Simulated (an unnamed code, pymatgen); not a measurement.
## CaV2In2: how the pattern answers vacancies on the V site 2

Space group I4/mmm (no. 139), a = 4.4104 Å, c = 10.9443 Å.

```csv
site,atom,x,y,z
4d,In,1/2,0,1/4
4e,V,1/2,1/2,0.0792
2a,Ca,0,0,0
```

A made-up structure: cell and coordinates come from a PBEsol relaxation of a made-up starting structure.

Calculated pattern (pymatgen): kinematic powder X-ray diffraction, neutral independent atoms without anomalous dispersion, Lorentz-polarisation factor of an unpolarised beam without monochromator, no thermal factor.

Radiation: Ag Kα (mean) X-rays, λ = 0.560885 Å; lines of intensity 0.1 or more. Sites are counted in the order of the table. The series: vacancies on the V site 2. At x = 0.2 the mixed sites hold 0.8 V (multiplicity 4), and the other members scale with x.

The cell is held, so positions stay and only intensities move (strongest line of each pattern = 100).

```csv
2θ (°),hkl,x = 0,0.02,0.05,0.2
5.88,002,20.9,21.4,22.2,26.5
7.86,101,5.6,5.2,4.7,2.3
10.32,110,5.1,5.4,5.8,8.3
11.45,103,1.2,1.2,1.3,1.4
11.77,004,12.9,13.1,13.4,14.8
11.88,112,100.0,100.0,100.0,100.0
14.61,200,37.0,36.9,36.6,35.5
15.67,114,23.6,23.6,23.5,23.5
15.76,202,8.3,8.5,8.8,10.3
16.45,105,5.4,5.3,5.1,4.3
16.61,211,1.5,1.4,1.2,0.6
17.69,006,6.4,6.4,6.3,6.0
18.60,213,0.6,0.6,0.6,0.7
18.80,204,14.2,14.4,14.7,16.2
20.52,116,6.4,6.6,6.8,8.3
20.72,220,13.2,13.1,13.0,12.7
21.56,222,3.5,3.5,3.6,4.3
21.94,107,2.7,2.6,2.6,2.1
22.07,215,4.2,4.1,4.0,3.4
22.19,301,0.3,0.3,0.2,0.1
23.02,206,11.5,11.5,11.3,10.8
23.20,310,1.4,1.4,1.5,2.1
23.66,008,1.4,1.4,1.5,1.7
23.74,303,0.1,0.1,0.1,0.1
23.89,224,6.8,6.9,7.1,7.8
23.95,312,25.9,25.9,25.9,26.0
```

Among lines that reach an intensity of 2 and stay in both lists, at x = 0.2 110 rises most in proportion (5.1 to 8.3) and 101 falls most (5.6 to 2.3). Each list is scaled to its own strongest line, so a change of that line moves all others; ratios of lines are what counts.

The same ends with neutrons of λ = 1.5402 Å (absorption by In left out) (isotropic B of 0.85 Å² (In), 1.04 Å² (V) and 0.88 Å² (Ca)), 2θ from 0° to 100°, the lines of either list (24 at most); a dash means under 0.1:

```
2θ (°)  hkl  x = 0    0.2
 16.18  002    9.9    9.4
 21.70  101   43.0   40.3
 28.59  110    7.6    7.0
 31.80  103   15.8   15.5
 32.70  004   28.6   27.9
 33.02  112  100.0  100.0
 40.88  200   31.1   31.5
 43.98  114    3.6    3.7
 44.24  202    5.4    5.1
 46.26  105    5.6    5.9
 46.75  211   18.9   17.7
 49.95  006    0.5    0.6
 52.70  213   11.8   11.6
 53.30  204   44.2   43.2
 58.56  116   39.5   38.2
 59.19  220   15.3   15.5
 61.80  222    2.9    2.7
 63.01  107    3.0    3.1
 63.41  215    6.2    6.5
 63.81  301    5.2    4.9
 66.45  206    1.3    1.4
 67.03  310    3.0    2.7
 68.52  008    7.2    7.0
 68.77  303    3.6    3.5
```

Wall times in the study that this comes from, which may hold more runs than are used here (CaV2In2), all on 4 threads of Intel Xeon Platinum 8488C (Sapphire Rapids), shared host:

| program | run | level | atoms | k-mesh | cutoff | runs | wall time |
| --- | --- | --- | --- | --- | --- | --- | --- |
| pymatgen | X-ray powder pattern | – | – | – | – | 4 | 1.3 to 1.5 s each |
| pymatgen | neutron powder pattern | – | – | – | – | 2 | 1.3 s each |
| unnamed code | cell relaxation | PBEsol, spin-polarised | 5 | 9×9×9 | 420 eV | 1 | 98 s |

[Logs are printed without paths, hosts, clocks, repeated set-up lines and the standing remarks that a program may print on its own settings, such as how far it seeks lower states.]

[A formula made up here can match a known compound.]
